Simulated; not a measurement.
# Simulated STM of Mo(100)-p(2x2)-Tl, top site, part 2 of 3

What would an STM show on Mo(100)-p(2x2)-Tl, top site at several biases?

Plane-wave DFT, PBE, built-in PAW (the session's first sound run).

So far, work function, upper face (eV): step 2 (relaxation) 3.40.

## (3) Band densities for the images

This step: plane-wave DFT, PBE, built-in PAW; Tersoff-Hamann images.

In the Tersoff-Hamann model the current follows the density of the states between the Fermi level and the bias, at the tip's place. That density is a faint tail, so the mesh is dense, empty bands are added and converged tightly, and narrow windows give the spectrum.

Input file input.yaml:

```yaml
crystal:
  lattice:
    - [6.3, 0.0, 0.0]
    - [0.0, 6.3, 0.0]
    - [0.0, 0.0, 26.3492136691]
  atoms:
    - { symbol: Mo, position: [0.0, 0.0, 0.3225902718] }
    - { symbol: Mo, position: [0.0, 0.5, 0.3225902718] }
    - { symbol: Mo, position: [0.5, 0.0, 0.3225902718] }
    - { symbol: Mo, position: [0.5, 0.5, 0.3225902718] }
    - { symbol: Mo, position: [0.25, 0.25, 0.3823643516] }
    - { symbol: Mo, position: [0.25, 0.75, 0.3823643516] }
    - { symbol: Mo, position: [0.75, 0.25, 0.3823643516] }
    - { symbol: Mo, position: [0.75, 0.75, 0.3823643516] }
    - { symbol: Mo, position: [0.0, 0.0, 0.4411364101] }
    - { symbol: Mo, position: [0.0, 0.5, 0.4412038004] }
    - { symbol: Mo, position: [0.5, 0.0, 0.4412038004] }
    - { symbol: Mo, position: [0.5, 0.5, 0.4407774555] }
    - { symbol: Mo, position: [0.2513656074, 0.2513656074, 0.5031832505] }
    - { symbol: Mo, position: [0.2513656074, 0.7486343926, 0.5031832505] }
    - { symbol: Mo, position: [0.7486343926, 0.2513656074, 0.5031832505] }
    - { symbol: Mo, position: [0.7486343926, 0.7486343926, 0.5031832505] }
    - { symbol: Mo, position: [0.0, 0.0, 0.5561156159] }
    - { symbol: Mo, position: [0.0, 0.5, 0.5565026361] }
    - { symbol: Mo, position: [0.5, 0.0, 0.5565026361] }
    - { symbol: Mo, position: [0.5, 0.5, 0.5560435011] }
    - { symbol: Tl, position: [0.0, 0.0, 0.6623537567] }
kpoints:
  mp_grid: { grid: [10, 10, 1] }
hamiltonian:
  xc: pbe
scf:
  occupations: { method: fermi_dirac, width: 0.05 }
  convergence: { dr2_threshold: 1.0e-09 }
  n_extra_bands: 39
efield:
  axis: 3
  dipole_correction: true
  ramp_position: 0.97
  ramp_width: 0.06
output:
  band_densities:
    - { e_range: [-0.1, 0] }
    - { e_range: [-0.5, 0] }
    - { e_range: [-1.0, 0] }
    - { e_range: [0, 0.1] }
    - { e_range: [0, 0.5] }
    - { e_range: [0, 1.0] }
    - { e_range: [-2.0, -1.8] }
    - { e_range: [-1.8, -1.6] }
    - { e_range: [-1.6, -1.4] }
    - { e_range: [-1.4, -1.2] }
    - { e_range: [-1.2, -1.0] }
    - { e_range: [-1.0, -0.8] }
    - { e_range: [-0.8, -0.6] }
    - { e_range: [-0.6, -0.4] }
    - { e_range: [-0.4, -0.2] }
    - { e_range: [-0.2, 0.0] }
    - { e_range: [0.0, 0.2] }
    - { e_range: [0.2, 0.4] }
    - { e_range: [0.4, 0.6] }
    - { e_range: [0.6, 0.8] }
    - { e_range: [0.8, 1.0] }
    - { e_range: [1.0, 1.2] }
    - { e_range: [1.2, 1.4] }
    - { e_range: [1.4, 1.6] }
    - { e_range: [1.6, 1.8] }
    - { e_range: [1.8, 2.0] }
  band_residual_tolerance: 0.0001
  dos: { projected: true, e_range: [-5, 4] }
  write_potential: true
  write_density: true
  volumetric_format: npy
```

The run is started by

```sh
$ dft run input.yaml --threads 8 --pin off --max-ram 12288MiB --backend cpu --events-out ev --progress --plain --runs-dir out
```

Numbers of over 12 decimals in the logs are rounded to 6 here.

The log of the run:

```text
[...]
Crystal: 21 atoms, lattice volume = 1045.800 Å³
Basis set: ecut = 420 eV, 20477 PW (Γ)
Bands: 186, of which v1, the nominal top of the filled ones, is band 147 counted from 1 (146 counted from 0)
Symmetry: 8 space group operations
[...]
k-points: 21 of 100
[...]
SCF iter   1: F=—  HF=-110548.196574 eV  |F-HF|=—  |Δ(HF+E_count)|=         —  Δρ=9.89e-3  dr2=1.24e1  ethr=1.77e-3  p=0.206 e·Å  D=3.56e-2 V/Å  ΔV_dip=-0.94 eV  dr2_dipole=4.36e0  V_vac-E_F(+/−)=3.15/4.09 eV  ⟨swp⟩=9.3  Hψ=18144  notcnv=0  defer=49
[...]
SCF iter  13: F=-110547.847009 eV  HF=-110547.847009 eV  |F-HF|=4.37e-10  |Δ(HF+E_count)|=  1.16e-10  Δρ=1.01e-7  dr2=2.63e-10  ethr=1.00e-12  p=0.133 e·Å  D=2.30e-2 V/Å  ΔV_dip=-0.61 eV  dr2_dipole=3.18e-11  V_vac-E_F(+/−)=3.40/4.01 eV  ⟨swp⟩=20.2  Hψ=13896  notcnv=0
SCF 1 converged in 13 iterations: F = -110547.847009 eV  dr2 = 2.63e-10
[...]
NSCF: frozen V_eff on 21 k-points
efield: sawtooth ramp at fractional position 0.9700 (kept from the solve that this one continues, or follows in the run), width 0.0600; the density the first Hamiltonian is built on has a dipole p = 0.133 e·Å; the dipole correction subtracts the counter field D = 2.30e-2 V/Å, which shifts the + side's vacuum level by -0.61 eV against the − side's; the planar-averaged density in the ramp window peaks in size at 5.7e-7 e/Å³
[...]
SCF converged after 13 iterations
Free energy (F): -110547.847009 eV
[...]
Internal energy: -110547.600840 eV  (E = F + TS)
E sigma→0 (E₀):  -110547.723924 eV
Entropy (-TS):   -0.246169 eV (-11.722 meV/atom)
Fermi energy:    4.147620 eV
Dipole field:    D = 0.023019 V/Å  (p = 0.133037 e·Å, saw-weighted, corrected)
Work function:   Φ+ = 3.3999 eV   Φ− = 4.0064 eV
[...]
--- Band table (eV; the first three rows and the last of 21) ---
  k-point 0: bands = [... 143 lower, 4.0093, 4.0811, 4.0811, 4.0819, 4.1075, 4.4966, 4.4966, 4.8717, ... 35 higher]
  k-point 1: bands = [... 143 lower, 4.0688, 4.0893, 4.1018, 4.2884, 4.3820, 4.3992, 4.4101, 4.6265, ... 35 higher]
  k-point 2: bands = [... 143 lower, 4.1476, 4.1646, 4.2206, 4.2878, 4.2969, 4.3207, 4.5506, 4.6673, ... 35 higher]
  k-point 20: bands = [... 143 lower, 3.8306, 3.8606, 3.8928, 3.9502, 3.9502, 3.9810, 4.0150, 4.0345, ... 35 higher]
--- Band densities, each state counted as filled ---
  window                                       electrons  max residual (eV)  cut levels
  e_range: [-0.1, 0]                            4.040000             3.6e-6           0
  e_range: [-0.5, 0]                           12.120000             3.6e-6           0
  e_range: [-1, 0]                             24.480000             3.6e-6           0
  e_range: [0, 0.1]                             2.400000             6.8e-6           0
  e_range: [0, 0.5]                            10.740000             1.8e-5           0
  e_range: [0, 1]                              23.780000             3.2e-5           0
  e_range: [-2, -1.8]                           5.300000             2.1e-6           0
  e_range: [-1.8, -1.6]                         4.780000             2.0e-6           0
  e_range: [-1.6, -1.4]                         5.280000             2.1e-6           0
  e_range: [-1.4, -1.2]                         4.960000             2.0e-6           0
  e_range: [-1.2, -1]                           3.260000             2.0e-6           0
  e_range: [-1, -0.8]                           4.520000             2.0e-6           0
  e_range: [-0.8, -0.6]                         4.680000             1.8e-6           0
  e_range: [-0.6, -0.4]                         5.040000             2.0e-6           0
  e_range: [-0.4, -0.2]                         3.300000             1.6e-6           0
  e_range: [-0.2, 0]                            6.940000             3.6e-6           0
  e_range: [0, 0.2]                             4.880000             1.5e-5           0
  e_range: [0.2, 0.4]                           3.940000             1.8e-5           0
  e_range: [0.4, 0.6]                           4.320000             2.8e-5           0
  e_range: [0.6, 0.8]                           4.860000             3.2e-5           0
  e_range: [0.8, 1]                             5.780000             3.2e-5           0
  e_range: [1, 1.2]                             6.080000             3.2e-5           0
  e_range: [1.2, 1.4]                           6.720000             3.5e-5           0
  e_range: [1.4, 1.6]                           7.260000             3.4e-5           0
  e_range: [1.6, 1.8]                           6.000000             3.1e-5           0
  e_range: [1.8, 2]                             4.940000             2.6e-6           0
```

The job ended after 4.4 min (8 threads of Arm Neoverse V2, shared host; peak memory 9.6 GiB; 35 min of CPU time).

Numbers from this step:

```yaml
energy_at_zero_smearing: -110547.7239 eV
work_function_upper_face: 3.400 eV
work_function_lower_face: 4.006 eV
dipole_along_the_normal: 0.1330 e·Å
decay_constant_at_minus_0p1_v: 0.9799 Å⁻¹
decay_constant_at_minus_0p5_v: 1.012 Å⁻¹
decay_constant_at_minus_1_v: 1.032 Å⁻¹
decay_constant_at_plus_0p1_v: 0.9784 Å⁻¹
decay_constant_at_plus_0p5_v: 0.9627 Å⁻¹
decay_constant_at_plus_1_v: 0.8920 Å⁻¹
step_between_the_vacuum_levels: -0.6065 eV
```

Tip height over the top atom over a1 and a2. Constant current at the density 2.283e-06 e/Å^3, sample bias +0.1 V.

Values in Å, 12 rows by 16 columns, each cell a mean:
```
5.02 5.00 4.93 4.84 4.70 4.52 4.34 4.16 4.13 4.27 4.45 4.64 4.79 4.90 4.98 5.01
4.95 4.93 4.86 4.76 4.62 4.44 4.25 4.07 4.04 4.19 4.37 4.57 4.72 4.83 4.91 4.95
4.82 4.79 4.73 4.62 4.48 4.28 4.09 3.89 3.86 4.01 4.21 4.42 4.58 4.69 4.78 4.81
4.62 4.59 4.52 4.41 4.25 4.04 3.83 3.61 3.58 3.75 3.97 4.19 4.36 4.48 4.57 4.61
4.37 4.34 4.26 4.14 3.97 3.74 3.49 3.26 3.22 3.41 3.65 3.89 4.09 4.22 4.32 4.36
4.17 4.14 4.05 3.92 3.73 3.48 3.22 2.99 2.96 3.13 3.39 3.65 3.86 4.01 4.12 4.16
4.20 4.17 4.09 3.96 3.77 3.53 3.27 3.04 3.00 3.18 3.43 3.70 3.90 4.05 4.15 4.20
4.43 4.41 4.33 4.21 4.04 3.82 3.58 3.35 3.32 3.50 3.73 3.97 4.16 4.29 4.39 4.43
4.68 4.65 4.58 4.47 4.32 4.12 3.90 3.69 3.66 3.83 4.04 4.25 4.42 4.55 4.63 4.67
4.86 4.84 4.77 4.67 4.52 4.33 4.14 3.95 3.92 4.07 4.26 4.46 4.62 4.74 4.82 4.85
4.98 4.95 4.89 4.79 4.65 4.47 4.28 4.10 4.08 4.22 4.40 4.59 4.75 4.86 4.94 4.97
5.02 5.00 4.94 4.84 4.70 4.53 4.34 4.17 4.14 4.28 4.46 4.65 4.80 4.91 4.99 5.02
```
Columns: a1 from 0 to 0.978; rows upwards: a2 from 0 to 0.978.

Tip height over the top atom over a1 and a2. Constant current at the density 5.478e-05 e/Å^3, sample bias +1 V.

Values in Å, 12 rows by 16 columns, each cell a mean:
```
4.95 4.93 4.87 4.79 4.67 4.54 4.41 4.30 4.29 4.37 4.49 4.63 4.75 4.84 4.91 4.94
4.89 4.87 4.81 4.73 4.61 4.47 4.35 4.24 4.22 4.30 4.42 4.57 4.69 4.78 4.85 4.89
4.77 4.75 4.69 4.61 4.49 4.35 4.22 4.12 4.10 4.18 4.30 4.45 4.57 4.67 4.74 4.77
4.61 4.59 4.53 4.44 4.33 4.19 4.06 3.95 3.94 4.02 4.14 4.28 4.41 4.50 4.57 4.61
4.43 4.41 4.35 4.26 4.14 4.00 3.88 3.78 3.77 3.84 3.96 4.10 4.22 4.32 4.39 4.43
4.31 4.29 4.23 4.14 4.02 3.89 3.77 3.67 3.66 3.73 3.84 3.98 4.10 4.20 4.27 4.30
4.33 4.31 4.25 4.16 4.04 3.91 3.79 3.69 3.68 3.75 3.86 4.00 4.12 4.22 4.29 4.33
4.48 4.46 4.39 4.31 4.19 4.05 3.93 3.83 3.81 3.89 4.00 4.14 4.27 4.37 4.44 4.47
4.66 4.64 4.58 4.49 4.37 4.23 4.10 4.00 3.99 4.06 4.18 4.33 4.45 4.55 4.62 4.65
4.81 4.79 4.73 4.65 4.53 4.39 4.26 4.16 4.14 4.22 4.34 4.48 4.61 4.70 4.77 4.80
4.91 4.89 4.83 4.75 4.63 4.50 4.37 4.26 4.25 4.33 4.45 4.59 4.71 4.81 4.88 4.91
4.95 4.93 4.88 4.79 4.68 4.54 4.42 4.31 4.29 4.37 4.49 4.64 4.76 4.85 4.92 4.95
```
Columns: a1 from 0 to 0.978; rows upwards: a2 from 0 to 0.978.

Tip height over the top atom over a1 and a2. Constant current at the density 4.076e-06 e/Å^3, sample bias -0.1 V.

Values in Å, 12 rows by 16 columns, each cell a mean:
```
5.00 4.98 4.92 4.82 4.69 4.52 4.35 4.19 4.17 4.29 4.46 4.64 4.78 4.89 4.97 5.00
4.94 4.92 4.85 4.76 4.62 4.44 4.27 4.10 4.08 4.21 4.38 4.56 4.71 4.82 4.90 4.93
4.81 4.79 4.72 4.62 4.47 4.29 4.10 3.92 3.89 4.03 4.22 4.42 4.57 4.69 4.77 4.80
4.62 4.59 4.52 4.41 4.26 4.05 3.84 3.63 3.60 3.77 3.98 4.19 4.36 4.48 4.57 4.61
4.38 4.35 4.27 4.16 3.98 3.75 3.49 3.23 3.18 3.40 3.66 3.91 4.10 4.24 4.33 4.37
4.20 4.17 4.08 3.95 3.76 3.49 3.18 2.83 2.77 3.06 3.38 3.68 3.89 4.04 4.15 4.19
4.23 4.20 4.12 3.99 3.80 3.54 3.24 2.91 2.85 3.13 3.44 3.72 3.93 4.08 4.18 4.23
4.44 4.42 4.34 4.22 4.06 3.83 3.59 3.34 3.30 3.50 3.75 3.99 4.17 4.30 4.40 4.44
4.67 4.65 4.58 4.47 4.32 4.12 3.92 3.72 3.69 3.85 4.05 4.26 4.42 4.54 4.63 4.67
4.85 4.83 4.76 4.66 4.52 4.34 4.15 3.98 3.95 4.09 4.27 4.46 4.62 4.73 4.81 4.84
4.96 4.94 4.87 4.78 4.64 4.47 4.30 4.14 4.11 4.24 4.41 4.59 4.74 4.84 4.92 4.96
5.01 4.99 4.92 4.83 4.70 4.53 4.36 4.20 4.18 4.30 4.47 4.64 4.79 4.89 4.97 5.00
```
Columns: a1 from 0 to 0.978; rows upwards: a2 from 0 to 0.978.

Tip height over the top atom over a1 and a2. Constant current at the density 9.867e-06 e/Å^3, sample bias -1 V.

Ten even steps from '_' (3.12 Å) to '@' (5.01 Å):
```
@@@@@@@@@@%%%%####**++++++****##%%%%@@@@@@@@@@
@@@@@@@@@@%%%%##****++++++++**####%%%%@@@@@@@@
@@@@@@@@%%%%%%##****++++++++**####%%%%@@@@@@@@
@@@@@@@@%%%%####**++++====++****##%%%%%%@@@@@@
@@@@%%%%%%####****++========++**####%%%%%%%%@@
%%%%%%%%####****++====----==++++**####%%%%%%%%
%%%%######****++====--------==++++**########%%
######******++====--::::::::--==++++****######
********++++====--::......::::--==++++********
****++++++====--::..______..::::--====++++++**
++++++++====--::....________..::----====++++++
++++++++====--::..__________..::----====++++++
++++++++====----::..________..::--====++++++++
******++++++==--::::..__....::--====++++******
####******++++==--::::....::--====++********##
########****++++==----::::--====++****########
%%%%%%######**++++==------====++****####%%%%%%
%%%%%%%%%%####**++++========++****####%%%%%%%%
@@@@@@%%%%%%##****++======++++**####%%%%%%@@@@
@@@@@@@@%%%%####**++++++++++****##%%%%@@@@@@@@
@@@@@@@@@@%%%%##****++++++++**####%%%%@@@@@@@@
@@@@@@@@@@%%%%####**++++++****##%%%%@@@@@@@@@@
@@@@@@@@@@%%%%####**++++++****##%%%%@@@@@@@@@@
```
Columns: a1 from 0 to 0.978; rows upwards: a2 from 0 to 0.978.

Density over a1 and a2. Constant height 4.5 Å over the top atom, sample bias +0.1 V.

Ten even steps from '0' (0.34 × 1e-6 e/Å³) to '9' (7.48 × 1e-6 e/Å³):
```
99986543211111223467899
99876543211111223457889
88765432211111123456788
77665432111001122345677
66554322110000112334556
44443221100000111233444
33332211000000011122333
22221110000000001112222
22111100000000000111122
11111000000000000001111
11110000000000000000111
11110000000000000000111
11110000000000000001111
11111100000000000011111
22221110000000000111222
33322111000000001122233
44433211100000011223344
55543321110000112234455
66654332110001112345566
87765432211111123456678
98876543211111123456789
99876543211111223467899
99986543211111223467899
```
Columns: a1 from 0 to 0.978; rows upwards: a2 from 0 to 0.978.

Local density of states 4 A over the top atom against energy, zero at the Fermi level; values in e/(Å³ eV):

```csv
energy (eV),mean over the cell,over Tl (atom 21)
-1.90,9.2e-7,3.9e-6
-1.70,1.5e-6,5.7e-6
-1.50,3.5e-6,1.3e-5
-1.30,7.2e-6,2.7e-5
-1.10,4.3e-6,1.4e-5
-0.90,6.4e-6,1.8e-5
-0.70,1.3e-5,5.0e-5
-0.50,2.2e-5,8.5e-5
-0.30,1.2e-5,3.4e-5
-0.10,8.5e-5,3.3e-4
-0.05,1.1e-4,4.0e-4
0.05,6.1e-5,2.3e-4
0.10,5.2e-5,2.0e-4
0.30,8.4e-5,3.3e-4
0.50,2.0e-4,7.4e-4
0.70,1.9e-4,4.6e-4
0.90,1.4e-4,2.5e-4
1.10,2.9e-5,4.5e-5
1.30,2.6e-5,4.4e-5
1.50,4.3e-5,9.9e-5
1.70,5.0e-5,7.9e-5
1.90,6.6e-5,9.2e-5
```

States from -0.1 to 0 eV. Planar mean of the window's density against height over the top atom:

```csv
height over the top atom (Å),planar mean of the window's density (e/Å³)
1.50,0.00105
1.75,7.2e-4
2.00,4.8e-4
2.25,3.1e-4
2.50,1.9e-4
2.75,1.2e-4
3.00,7.6e-5
3.25,4.7e-5
3.50,2.9e-5
3.75,1.8e-5
4.00,1.1e-5
4.25,6.7e-6
4.50,4.1e-6
4.75,2.5e-6
5.00,1.5e-6
5.25,9.2e-7
5.50,5.6e-7
5.75,3.4e-7
6.00,2.1e-7
6.25,1.2e-7
6.50,7.5e-8
6.75,4.5e-8
7.00,2.7e-8
```

Projected DOS per atom over height of the atomic layer and energy from the Fermi level. Layers: Mo4 Mo4 Mo4 Mo4 Mo4 Tl from below.

Ten even steps from '_' (0.04 states/eV) to '@' (2.69 states/eV), each cell a mean:
```
::==**++====
==++****==..
%%**++++==..
**++++--==--
++::==::==**
++..--..==++
@@::--..**++
**..::..**==
##::..::##--
**::..::++..
++::--::++..
==--==--==__
++==--==++__
++========__
==++--++--__
==##++##++__
--++++**--__
==****++==__
..======::__
..--++==..__
..==++==..__
__::--::____
```
Columns: height of the atomic layer (Å) from 8.5 to 17.5 (not evenly spaced); rows upwards: energy from the Fermi level (eV) from -4.97 to 2.17.

Band density in the ca plane at fractional y = 0.000, with atoms of Mo and Tl within 0.2 Å of it.

Ten steps, logarithmic in the rise over the least value, from '0' (0.000 Å⁻³) to '9' (0.076 Å⁻³), each cell a mean:
```
99985213677752247898776535445654210000000000
88875213565542235787765521245553210000000000
76653213444432234566555432345443210000000000
65432223343332233445554432233322100000000000
65432223343332223445554332222211000000000000
76654223444432234566654321111100000000000000
98985213566652236888764321000000000000000000
99986213677752247998764321000000000000000000
99985213677752247998764321000000000000000000
99985213677752247998864321000000000000000000
87764213554542235677654321100000000000000000
65543223444432223455554322111111000000000000
65432223343332233345554432223221100000000000
66543223344332233455555432344432110000000000
87764213454542234677665431245543210000000000
99985213577652236898766523346654210000000000
99985213677752247998776446555654310000000000
```
Columns run along c (16.0 Å, from fractional 0.31 to 0.91 of the cell), rows up along a (6.3 Å). Atoms in or near the plane, at fractional coordinates: Mo at (0.32, 0.00), Mo at (0.32, 0.50), Mo at (0.44, 0.00), Mo at (0.44, 0.50), Mo at (0.56, 0.00), Mo at (0.56, 0.50), Tl at (0.66, 0.00).

Band density in the ca plane at fractional y = 0.000, with atoms of Mo and Tl within 0.2 Å of it.

Ten steps, logarithmic in the rise over the least value, from '0' (0.00 Å⁻³) to '9' (0.20 Å⁻³), each cell a mean:
```
99985324677763258999876435545653210000000000
99985223566643246899866532245543210000000000
77654223444443235677765543345432100000000000
66532223344433334566655443333321100000000000
66532223344433234456655433222211000000000000
77654223445432235677765432211100000000000000
99985223566643247999865322110000000000000000
99985324677763358999864321100000000000000000
99985324777763357999864321100000000000000000
99985324677753357999864322100000000000000000
88874223455542246788765432111000000000000000
66543223444432234566665432222110000000000000
65432223344433334456655443333221000000000000
66543223344433234566665443344432100000000000
88874223455542246788765532345543210000000000
99985324677753247999876424445543210000000000
99985324777763358999876436545653210000000000
```
Columns run along c (16.0 Å, from fractional 0.31 to 0.91 of the cell), rows up along a (6.3 Å). Atoms in or near the plane, at fractional coordinates: Mo at (0.32, 0.00), Mo at (0.32, 0.50), Mo at (0.44, 0.00), Mo at (0.44, 0.50), Mo at (0.56, 0.00), Mo at (0.56, 0.50), Tl at (0.66, 0.00).

Band density in the ca plane at fractional y = 0.000, with atoms of Mo and Tl within 0.2 Å of it.

Values in Å⁻³, 9 rows by 16 columns, each cell a mean:
```
0.33 0.14 0.02 0.09 0.05 0.04 0.28 0.19 0.03 0.02 0.04 0.01 0.00 0.00 0.00 0.00
0.10 0.04 0.02 0.03 0.02 0.02 0.07 0.08 0.03 0.02 0.02 0.01 0.00 0.00 0.00 0.00
0.07 0.03 0.02 0.03 0.02 0.02 0.05 0.06 0.02 0.01 0.01 0.00 0.00 0.00 0.00 0.00
0.29 0.13 0.02 0.08 0.04 0.04 0.23 0.17 0.02 0.00 0.00 0.00 0.00 0.00 0.00 0.00
0.36 0.16 0.03 0.11 0.07 0.05 0.33 0.20 0.02 0.00 0.00 0.00 0.00 0.00 0.00 0.00
0.21 0.09 0.02 0.05 0.03 0.03 0.16 0.13 0.02 0.01 0.00 0.00 0.00 0.00 0.00 0.00
0.06 0.02 0.01 0.02 0.02 0.02 0.04 0.06 0.03 0.01 0.01 0.00 0.00 0.00 0.00 0.00
0.15 0.06 0.02 0.04 0.03 0.02 0.11 0.10 0.03 0.01 0.03 0.01 0.00 0.00 0.00 0.00
0.36 0.15 0.02 0.11 0.07 0.05 0.32 0.20 0.03 0.03 0.04 0.01 0.00 0.00 0.00 0.00
```
Columns run along c (16.0 Å, from fractional 0.31 to 0.91 of the cell), rows up along a (6.3 Å). Atoms in or near the plane, at fractional coordinates: Mo at (0.32, 0.00), Mo at (0.32, 0.50), Mo at (0.44, 0.00), Mo at (0.44, 0.50), Mo at (0.56, 0.00), Mo at (0.56, 0.50), Tl at (0.66, 0.00).

By hand: a state at energy E under a flat barrier decays with κ = 0.512 √(barrier in eV) Å⁻¹. For the window at +0.1 V the mean barrier is 3.40 − (+0.05) = 3.35 eV, so κ = 0.94 Å⁻¹ for states at the zone centre; the fit gives 0.98 Å⁻¹. It is larger, as for states with momentum along the surface, which decay faster.

Over the biases and setpoints the corrugation runs from 1.3 to 2.4 Å.

[end of part 2 of 3]

[Logs are printed without paths, hosts, clocks, repeated set-up lines and the standing remarks that a program may print on its own settings, such as how far it seeks lower states.]

[Hosts, paths, dates, database ids (printed as entryN), source tags and the programs' standing remarks are cut or masked in the printed files.]
